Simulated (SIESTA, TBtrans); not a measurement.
# 1,3-benzenedithiolate between adatoms on two Al(111) faces, 3 x 3 cell: electron transport, part 2 of 2

A study of how the conductance of 1,3-benzenedithiolate between adatoms on two Al(111) faces, 3 x 3 cell changes with the level of theory. The current runs along the third cell vector; the first and last atoms are layers of the leads.

SIESTA 5.4.2 and TBtrans 5.4.2; PBE, numerical atomic orbitals (DZP), PseudoDojo norm-conserving files converted to PSML; other levels are named step by step (the session's first sound run).

So far. Step 2 (The electrode): SIESTA lists orbital radii in bohr. The longest on the lead's atoms, 7.97 bohr, is 4.22 Å, so two such orbitals overlap up to 8.43 Å; the nearest atoms of layers two apart are 9.47 Å apart. The projectors of the pseudopotentials let the Hamiltonian reach a little farther than the overlap. Step 3 (Self-consistent junction, 0 V, case PBE, DZP): This run is periodic; the leads' self-energies come in only at the next step.

## (4) T(E) at 0 V, case PBE, DZP

This step: PBE, numerical atomic orbitals (DZP), PseudoDojo norm-conserving files converted to PSML; Hamiltonian of the periodic cell between leads' self-energies (TBtrans 5.4.2).

T(E) comes from the Green function of the saved Hamiltonian with both leads attached, energy by energy.

Contents of TBT.fdf:

```
TS.Voltage 0 eV
TBT.HS DEV.TSHS
%block TBT.k
  4 0 0 0.0
  0 4 0 0.0
  0 0 1 0.0
%endblock TBT.k
%block TBT.Contour.line
  from -1.02 eV to 1.02 eV
  delta 0.04 eV
  method mid-rule
%endblock TBT.Contour.line
TBT.T.Bulk true
TBT.DOS.Gf true
TBT.T.Eig 3
TBT.Elecs.Eta 0.0001 eV
%include DEV.fdf
```

Command:

```
> OMP_NUM_THREADS=1 mpirun -n 4 tbtrans TBT.fdf > dzp.tbt0.out
```

The log of the run:

```text
[set-up: chosen lines alone; mixer, timer, moment and ruler lines and repeats of a warning are left out throughout]
                           *  WELCOME TO TBtrans  *
reinit: Reading from file TBT.fdf
reinit: System Label: DEV
tbt: Number of transport k-points = 10
tbt: Electronic temperature (reference)             =  300.0000 K
tbt: No applied bias
tbt:           >> Electrodes <<
tbt: >> Left
tbt:   Chemical shift                               =    0.000000 eV
tbt:   Electronic temperature                       =  300.000000 K
tbt:   Electrode self-energy imaginary Eta          =  0.1000E-03 eV
tbt: >> Right
tbt:   Chemical shift                               =    0.000000 eV
tbt:   Electronic temperature                       =  300.000000 K
tbt:   Electrode self-energy imaginary Eta          =  0.1000E-03 eV
ts:              >> TBtrans contour <<
 Left principal cell is extending out with 3456 elements:
    Atom 19 connects with atom 2
    Orbital 245 connects with orbital 24
    Hamiltonian value: |H(245,17574)|@R=2 =  0.108E-06 eV
    Overlap          :  S(245,17574)|@R=2 =   0.00
 Right principal cell is extending out with 3456 elements:
    Atom 2 connects with atom 19
    Orbital 24 connects with orbital 245
    Hamiltonian value: |H(24,26570)|@R=-2 =  0.108E-06 eV
    Overlap          :  S(24,26570)|@R=-2 =   0.00
Region (32): [A]-device
  [ 28 -- 59 ]
  [ 1 -- 27 ]
  [ 28 -- 39 ]
  [ 60 -- 86 ]
  [ 39 -- 59 ]
Region (2): [TRI] device region
tbt: [memory] sum of electrode and sparse: 74.556 MB
tbt: Estimated file size of DEV.TBT.nc: 2.138 MB
[...]
Currents (ensure entire Fermi function window):
Left -> Right, V [V] / I [A]:  0.00000     V /  0.00000     A
Left -> Right, V [V] / P [W]:  0.00000     V /  0.00000     W
```

It took 9.9 min on 4 MPI ranks of Arm Neoverse V1, shared host; peak memory 0.65 GiB.

Numbers from this step:

- transmission at the Fermi level: 0.02831
- open channels of the lead: 12.06
- conductance: 0.03595 G₀

One spin. Transmission against energy, zero at the Fermi level:

```csv
energy (eV),transmission
-1.000,0.0349
-0.920,0.0348
-0.800,0.0360
-0.720,0.0363
-0.680,0.0365
-0.600,0.0334
-0.520,0.0331
-0.440,0.0414
-0.400,0.0454
-0.320,0.0283
-0.240,0.0270
-0.160,0.0287
-0.040,0.0404
0.000,0.0283
0.040,0.0483
0.160,0.0295
0.240,0.0320
0.320,0.0344
0.360,0.0364
0.440,0.0324
0.520,0.0320
0.600,0.0321
0.720,0.0330
0.800,0.0341
0.920,0.0340
1.000,0.0350
```

At the mean Fermi level; k in fractions of b1, b2. Transmission by k:

```csv
k1,k2,weight,t
-0.25,-9.81e-18,0.125,0.02371
0,0,0.0625,0.05669
0.5,1.96e-17,0.0625,0.03688
-0.25,0.25,0.125,0.0349
0,0.25,0.125,0.02527
0.25,0.25,0.125,0.01935
0.5,0.25,0.125,0.03089
-0.25,0.5,0.125,0.03913
0,0.5,0.0625,0.006887
0.5,0.5,0.0625,0.006056
```

One spin. Open channels of the lead against energy, zero at the Fermi level:

```csv
energy (eV),open channels of the lead
-1.000,11.3
-0.960,11.3
-0.880,12.1
-0.840,12.1
-0.800,12.1
-0.720,11.3
-0.680,11.3
-0.640,11.3
-0.560,11.7
-0.520,10.9
-0.440,10.9
-0.400,10.9
-0.360,10.9
-0.280,10.9
-0.240,11.7
-0.200,12.4
-0.120,11.7
-0.080,11.7
-0.040,12.1
0.000,12.1
0.040,12.1
0.080,12.1
0.120,11.3
0.200,11.7
0.240,12.4
0.280,12.4
0.360,12.1
0.400,12.1
0.440,12.1
0.520,12.4
0.560,12.4
0.640,12.4
0.680,12.4
0.720,12.4
0.800,13.9
0.840,13.9
0.880,14.7
0.960,14.7
1.000,15.1
```

The eigenchannel transmission by energy, zero at the Fermi level:

```csv
energy (eV),channel 1,channel 2,channel 3
-1.000,0.0261,0.00857,1.3e-4
-0.960,0.0266,0.00785,1.4e-4
-0.880,0.0283,0.00663,1.6e-4
-0.840,0.0292,0.00610,1.7e-4
-0.800,0.0301,0.00563,1.9e-4
-0.720,0.0311,0.00482,2.4e-4
-0.680,0.0316,0.00461,2.7e-4
-0.640,0.0311,0.00434,2.6e-4
-0.560,0.0294,0.00396,2.5e-4
-0.520,0.0290,0.00376,2.8e-4
-0.440,0.0376,0.00320,4.7e-4
-0.400,0.0418,0.00284,6.8e-4
-0.360,0.0295,0.00257,4.6e-4
-0.280,0.0241,0.00260,3.3e-4
-0.240,0.0239,0.00268,3.4e-4
-0.200,0.0246,0.00266,3.6e-4
-0.120,0.0289,0.00249,3.8e-4
-0.080,0.0336,0.00269,4.2e-4
-0.040,0.0375,0.00235,4.9e-4
0.000,0.0254,0.00227,5.0e-4
0.040,0.0449,0.00278,6.0e-4
0.080,0.0270,0.00248,6.0e-4
0.120,0.0255,0.00251,6.3e-4
0.200,0.0277,0.00215,7.0e-4
0.240,0.0289,0.00217,7.8e-4
0.280,0.0296,0.00217,8.3e-4
0.360,0.0332,0.00219,9.2e-4
0.400,0.0315,0.00227,9.5e-4
0.440,0.0287,0.00252,9.7e-4
0.520,0.0275,0.00299,0.00136
0.560,0.0276,0.00276,0.00139
0.640,0.0279,0.00278,0.00151
0.680,0.0281,0.00282,0.00156
0.720,0.0283,0.00286,0.00162
0.800,0.0290,0.00304,0.00195
0.840,0.0290,0.00318,0.00208
0.880,0.0279,0.00344,0.00225
0.960,0.0278,0.00386,0.00248
1.000,0.0280,0.00410,0.00258
```

The conductance is 0.0359 G0. That is a thermal mean; T at the Fermi level itself gives 0.0283 G0, and T(E) is not smooth near it. The largest eigenchannels at the Fermi level pass 0.025, 0.0023 and 5.0e-4 (means over the transverse mesh). By hand: With G0 = 2e²/h = 77.48 µS, G = 0.0359 × 77.48 µS = 2.79 µS, a resistance of 359 kΩ a cell.

## (5) Self-consistent junction, 0 V, case basis SZP

This step: PBE, numerical atomic orbitals (SZP), PseudoDojo norm-conserving files converted to PSML; periodic run of the junction (SIESTA 5.4.2).

Changed here: basis SZP. A smaller basis is cheaper as a rule and a larger one more complete; the conductance shows what that is worth. The electrode was run again at this level first.

Contents of DEV.fdf:

```
SystemLabel DEV
NumberOfAtoms 86
NumberOfSpecies 4
%block ChemicalSpeciesLabel
  1 13 Al
  2 16 S
  3 1 H
  4 6 C
%endblock ChemicalSpeciesLabel
LatticeConstant 1.0 Ang
%block LatticeVectors
  8.570134 0.000000 0.000000
  4.285067 7.421954 0.000000
  0.000000 0.000000 27.693466
%endblock LatticeVectors
AtomicCoordinatesFormat Ang
%block AtomicCoordinatesAndAtomicSpecies
  0.000000 0.000000 1.166248 1
  1.428356 2.473985 1.166248 1
  2.856711 4.947969 1.166248 1
  2.856711 0.000000 1.166248 1
  4.285067 2.473985 1.166248 1
  5.713423 4.947969 1.166248 1
  5.713423 0.000000 1.166248 1
  7.141778 2.473985 1.166248 1
  8.570134 4.947969 1.166248 1
  1.428356 0.824662 3.498743 1
  2.856711 3.298646 3.498743 1
  4.285067 5.772631 3.498743 1
  4.285067 0.824662 3.498743 1
  5.713423 3.298646 3.498743 1
  7.141778 5.772631 3.498743 1
  7.141778 0.824662 3.498743 1
  8.570134 3.298646 3.498743 1
  9.998490 5.772631 3.498743 1
  2.856711 1.649323 5.831238 1
  4.285067 4.123308 5.831238 1
  5.713423 6.597292 5.831238 1
  5.713423 1.649323 5.831238 1
  7.141778 4.123308 5.831238 1
  8.570134 6.597292 5.831238 1
  8.570134 1.649323 5.831238 1
  9.998490 4.123308 5.831238 1
  11.426846 6.597292 5.831238 1
  4.285067 2.473985 7.930483 1
  5.023196 4.377108 8.750912 2
  7.471847 5.790414 9.370769 3
  5.787265 4.803079 10.301162 4
  6.993896 5.507344 10.306069 4
  4.231939 3.929906 11.514229 3
  5.181806 4.458230 11.514235 4
  7.597039 5.858337 11.514250 4
  8.534802 6.408305 11.514256 3
  6.993877 5.507351 12.722423 4
  5.787246 4.803086 12.727315 4
  7.471813 5.790427 13.657729 3
  5.023154 4.377121 14.277556 2
  4.285067 2.473985 15.097993 1
  1.428356 0.824662 17.197238 1
  2.856711 3.298646 17.197238 1
  4.285067 5.772631 17.197238 1
  4.285067 0.824662 17.197238 1
  5.713423 3.298646 17.197238 1
  7.141778 5.772631 17.197238 1
  7.141778 0.824662 17.197238 1
  8.570134 3.298646 17.197238 1
  9.998490 5.772631 17.197238 1
  2.856711 1.649323 19.529733 1
  4.285067 4.123308 19.529733 1
  5.713423 6.597292 19.529733 1
  5.713423 1.649323 19.529733 1
  7.141778 4.123308 19.529733 1
  8.570134 6.597292 19.529733 1
  8.570134 1.649323 19.529733 1
  9.998490 4.123308 19.529733 1
  11.426846 6.597292 19.529733 1
  0.000000 0.000000 21.862228 1
  1.428356 2.473985 21.862228 1
  2.856711 4.947969 21.862228 1
  2.856711 0.000000 21.862228 1
  4.285067 2.473985 21.862228 1
  5.713423 4.947969 21.862228 1
  5.713423 0.000000 21.862228 1
  7.141778 2.473985 21.862228 1
  8.570134 4.947969 21.862228 1
  1.428356 0.824662 24.194724 1
  2.856711 3.298646 24.194724 1
  4.285067 5.772631 24.194724 1
  4.285067 0.824662 24.194724 1
  5.713423 3.298646 24.194724 1
  7.141778 5.772631 24.194724 1
  7.141778 0.824662 24.194724 1
  8.570134 3.298646 24.194724 1
  9.998490 5.772631 24.194724 1
  2.856711 1.649323 26.527219 1
  4.285067 4.123308 26.527219 1
  5.713423 6.597292 26.527219 1
  5.713423 1.649323 26.527219 1
  7.141778 4.123308 26.527219 1
  8.570134 6.597292 26.527219 1
  8.570134 1.649323 26.527219 1
  9.998490 4.123308 26.527219 1
  11.426846 6.597292 26.527219 1
%endblock AtomicCoordinatesAndAtomicSpecies
XC.Functional GGA
XC.Authors PBE
PAO.BasisSize SZP
PAO.EnergyShift 0.01 Ry
PAO.SplitNorm 0.15
Mesh.Cutoff 250 Ry
ElectronicTemperature 300 K
Spin non-polarized
MaxSCFIterations 200
SCF.MustConverge true
SCF.DM.Tolerance 0.0001
SCF.H.Tolerance 0.001 eV
SCF.Mixer.Method Pulay
SCF.Mixer.Weight 0.05
SCF.Mixer.History 10
WriteMullikenPop 1
%block kgrid.MonkhorstPack
  4 0 0 0.0
  0 4 0 0.0
  0 0 2 0.0
%endblock kgrid.MonkhorstPack
%block TS.Elecs
  Left
  Right
%endblock TS.Elecs
%block TS.Elec.Left
  HS ELEC.TSHS
  chemical-potential Left
  semi-inf-direction -A3
  electrode-position 1
  bulk false
  Eta 0.0001 eV
  Out-of-core true
  tbt.Out-of-core false
%endblock TS.Elec.Left
%block TS.Elec.Right
  HS ELEC.TSHS
  chemical-potential Right
  semi-inf-direction +A3
  electrode-position end -1
  bulk false
  Eta 0.0001 eV
  Out-of-core true
  tbt.Out-of-core false
%endblock TS.Elec.Right
%block TS.ChemPots
  Left
  Right
%endblock TS.ChemPots
%block TS.ChemPot.Left
  mu V/2
  contour.eq
    begin
      C-Left
      T-Left
    end
%endblock TS.ChemPot.Left
%block TS.Contour.C-Left
  part circle
  from -40.0 eV + V/2 to -10 kT + V/2
  points 25
  method g-legendre
%endblock TS.Contour.C-Left
%block TS.Contour.T-Left
  part tail
  from prev to inf
  points 10
  method g-fermi
%endblock TS.Contour.T-Left
%block TS.ChemPot.Right
  mu -V/2
  contour.eq
    begin
      C-Right
      T-Right
    end
%endblock TS.ChemPot.Right
%block TS.Contour.C-Right
  part circle
  from -40.0 eV - V/2 to -10 kT - V/2
  points 25
  method g-legendre
%endblock TS.Contour.C-Right
%block TS.Contour.T-Right
  part tail
  from prev to inf
  points 10
  method g-fermi
%endblock TS.Contour.T-Right
TS.Elecs.Neglect.Principal true
TS.Contours.Eq.Pole 2.5 eV
%block TS.Contours.nEq
  neq
%endblock TS.Contours.nEq
%block TS.Contour.nEq.neq
  part line
  from -|V|/2 - 5 kT to |V|/2 + 5 kT
  delta 0.02 eV
  method mid-rule
%endblock TS.Contour.nEq.neq
SaveElectrostaticPotential true
DM.UseSaveDM true
SolutionMethod diagon
TS.HS.Save true
```

Command:

```
> OMP_NUM_THREADS=1 mpirun -n 4 siesta DEV.fdf > szp.scf0.out
```

The log of the run:

```text
[...]
initatomlists: Number of atoms, orbitals, and projectors:     86   754  1436
siesta: k-grid: Number of k-points = 23
Attempting to read DM from file... Failed...
InitMesh: MESH = 72 x 72 x 270 = 1399680
[...]
iscf     Eharris(eV)        E_KS(eV)     FreeEng(eV)     dDmax    Ef(eV) dHmax(eV)
[...]
scf:   17    -6268.973806    -6268.973804    -6269.044020  0.000038 -4.563768  0.004074
   scf:   18    -6268.973809    -6268.973807    -6269.044026  0.000119 -4.563937  0.002872
   scf:   19    -6268.973801    -6268.973804    -6269.044028  0.000068 -4.564131  0.001285
   scf:   20    -6268.973804    -6268.973804    -6269.044028  0.000033 -4.564164  0.000698
[...]
SCF Convergence by DM+H criterion
max |DM_out - DM_in|         :     0.0000330589
max |H_out - H_in|      (eV) :     0.0006975234
SCF cycle converged after 20 iterations
siesta:         Total =   -6268.973804
siesta:         Fermi =      -4.564164
dhscf: Vacuum level (max, mean) =    0.419943    0.041768 eV
Job completed
```

Run time: 6.6 min. Hardware: 4 MPI ranks; peak memory 2 GiB.

Numbers from this step:

| Item | Value |
| --- | --- |
| free energy | -6269.0440 eV |
| Fermi energy | -4.564 eV |
| orbitals | 754 |

The largest force on an atom between the electrode layers is 2.4 eV/Å, so this geometry lies well off its minimum at this level.

## (6) T(E) at 0 V, case basis SZP

This step: PBE, numerical atomic orbitals (SZP), PseudoDojo norm-conserving files converted to PSML; Hamiltonian of the periodic cell between leads' self-energies (TBtrans 5.4.2).

TBT.fdf is that of step 4.

Command:

```
> OMP_NUM_THREADS=1 mpirun -n 4 tbtrans TBT.fdf > szp.tbt0.out
```

The log of the run:

```text
[set-up: chosen lines alone; mixer, timer, moment and ruler lines and repeats of a warning are left out throughout]
                           *  WELCOME TO TBtrans  *
reinit: Reading from file TBT.fdf
reinit: System Label: DEV
tbt: Number of transport k-points = 10
tbt: Electronic temperature (reference)             =  300.0000 K
tbt: No applied bias
tbt:           >> Electrodes <<
tbt: >> Left
tbt:   Chemical shift                               =    0.000000 eV
tbt:   Electronic temperature                       =  300.000000 K
[...]
Overlap          :  S(169,12166)|@R=2 =   0.00
 Right principal cell is extending out with 3456 elements:
    Atom 2 connects with atom 19
    Orbital 16 connects with orbital 169
    Hamiltonian value: |H(16,18394)|@R=-2 =  0.108E-06 eV
    Overlap          :  S(16,18394)|@R=-2 =   0.00
Region (32): [A]-device
  [ 28 -- 59 ]
  [ 1 -- 27 ]
  [ 28 -- 39 ]
  [ 60 -- 86 ]
  [ 39 -- 59 ]
Region (2): [TRI] device region
tbt: [memory] sum of electrode and sparse: 42.246 MB
tbt: Estimated file size of DEV.TBT.nc: 1.490 MB
[...]
Currents (ensure entire Fermi function window):
Left -> Right, V [V] / I [A]:  0.00000     V /  0.00000     A
Left -> Right, V [V] / P [W]:  0.00000     V /  0.00000     W
```

The job ended after 3.4 min (4 MPI ranks; peak memory 0.45 GiB).

This step gave:

* transmission at the Fermi level: 0.02375
* conductance: 0.02794 G₀

One spin. The transmission by energy, zero at the Fermi level:

```csv
energy (eV),transmission
-1.000,0.0222
-0.960,0.0227
-0.880,0.0245
-0.840,0.0256
-0.800,0.0266
-0.720,0.0280
-0.680,0.0284
-0.640,0.0278
-0.560,0.0259
-0.520,0.0261
-0.440,0.0326
-0.400,0.0369
-0.360,0.0283
-0.280,0.0221
-0.240,0.0218
-0.200,0.0222
-0.120,0.0279
-0.080,0.0319
-0.040,0.0293
0.000,0.0238
0.040,0.0338
0.080,0.0251
0.120,0.0247
0.200,0.0271
0.240,0.0287
0.280,0.0299
0.360,0.0339
0.400,0.0325
0.440,0.0310
0.480,0.0356
0.520,0.0320
0.560,0.0316
0.640,0.0328
0.680,0.0335
0.720,0.0340
0.800,0.0363
0.840,0.0370
0.880,0.0369
0.960,0.0392
1.000,0.0407
```

The conductance is 0.0279 G0, 22 % under that of the case PBE, DZP. That is a thermal mean; T at the Fermi level itself gives 0.0238 G0, and T(E) is not smooth near it. The largest eigenchannels at the Fermi level pass 0.021, 0.0017 and 8.2e-4 (means over the transverse mesh).

## (7) The ladder of levels

This step: transmission of one junction over levels of basis, functional and code, with cost (SIESTA post-processed).

The levels are set side by side. They share one geometry, unless a row names other leads, so they differ by the settings that each row names.

Times from shared hosts. Ladder, by row:

```csv
level,program,"T at E_F, sum over listed spins",conductance (G0),r.m.s. of T(E) from the first row,"core-minutes, all zero-bias steps"
"PBE, DZP",TBtrans,0.02831,0.03595,0,109.3
basis SZP,TBtrans,0.02375,0.02794,0.006433,42.35
```

1e-10 stands for smaller values and for energies where a level's lead has no channel. Transmission against energy, zero at the Fermi level:

```csv
energy (eV),"PBE, DZP",basis SZP
-1.000,0.0349,0.0222
-0.920,0.0348,0.0235
-0.800,0.0360,0.0266
-0.720,0.0363,0.0280
-0.680,0.0365,0.0284
-0.600,0.0334,0.0271
-0.520,0.0331,0.0261
-0.440,0.0414,0.0326
-0.400,0.0454,0.0369
-0.320,0.0283,0.0234
-0.240,0.0270,0.0218
-0.160,0.0287,0.0234
-0.040,0.0404,0.0293
0.000,0.0283,0.0238
0.040,0.0483,0.0338
0.160,0.0295,0.0257
0.240,0.0320,0.0287
0.320,0.0344,0.0323
0.360,0.0364,0.0339
0.440,0.0324,0.0310
0.520,0.0320,0.0320
0.600,0.0321,0.0322
0.720,0.0330,0.0340
0.800,0.0341,0.0363
0.920,0.0340,0.0379
1.000,0.0350,0.0407
```

## (8) What came out

| Quantity | Value |
| --- | --- |
| conductance, PBE, DZP | 0.0359 G₀ |
| conductance, basis SZP | 0.0279 G₀ |

The conductance is 0.0359 G0 by PBE, DZP and spans 0.0279 (basis SZP) to 0.0359 G0 (PBE, DZP) over the 2 levels of the ladder counted here; side tests aren't counted. So the choice matters moderately. Among rungs that give a conductance the cost spans 42 to 109 core-minutes on shared hosts, where costs within about 30 % count as alike and the number of cycles enters too; no other level comes within 10 % of the conductance by PBE, DZP. The geometry stands as built, unrelaxed; at zero bias the first case bears forces up to 1.4 eV/Å on atoms away from the electrode layers. Semilocal functionals misplace molecular levels, as a rule towards the Fermi level. The lower face lies in the electrode layer itself, so the junction's own Hamiltonian is kept there and the leads enter by their self-energies alone. In the case PBE, DZP T(E) doesn't run one way near the Fermi level; it lies from 0.028 to 0.048 within 0.08 eV. The transverse mesh and the energy step were not refined, so the conductance is not shown to be converged. Of the session's 7 records, 1 is not shown: repeated electrode runs and relaxations, cycles of the same form as earlier ones, some side tests of settings, or summaries that rest on unsound runs.

[Logs are printed without paths, hosts, clocks, repeated set-up lines and the standing remarks that a program may print on its own settings, such as how far it seeks lower states.]

[Hosts, paths, dates, database ids (printed as entryN), source tags and the programs' standing remarks are cut or masked in the printed files.]

[The hand estimate by Mott's formula is printed only where it lies within 25 % of the full integral.]
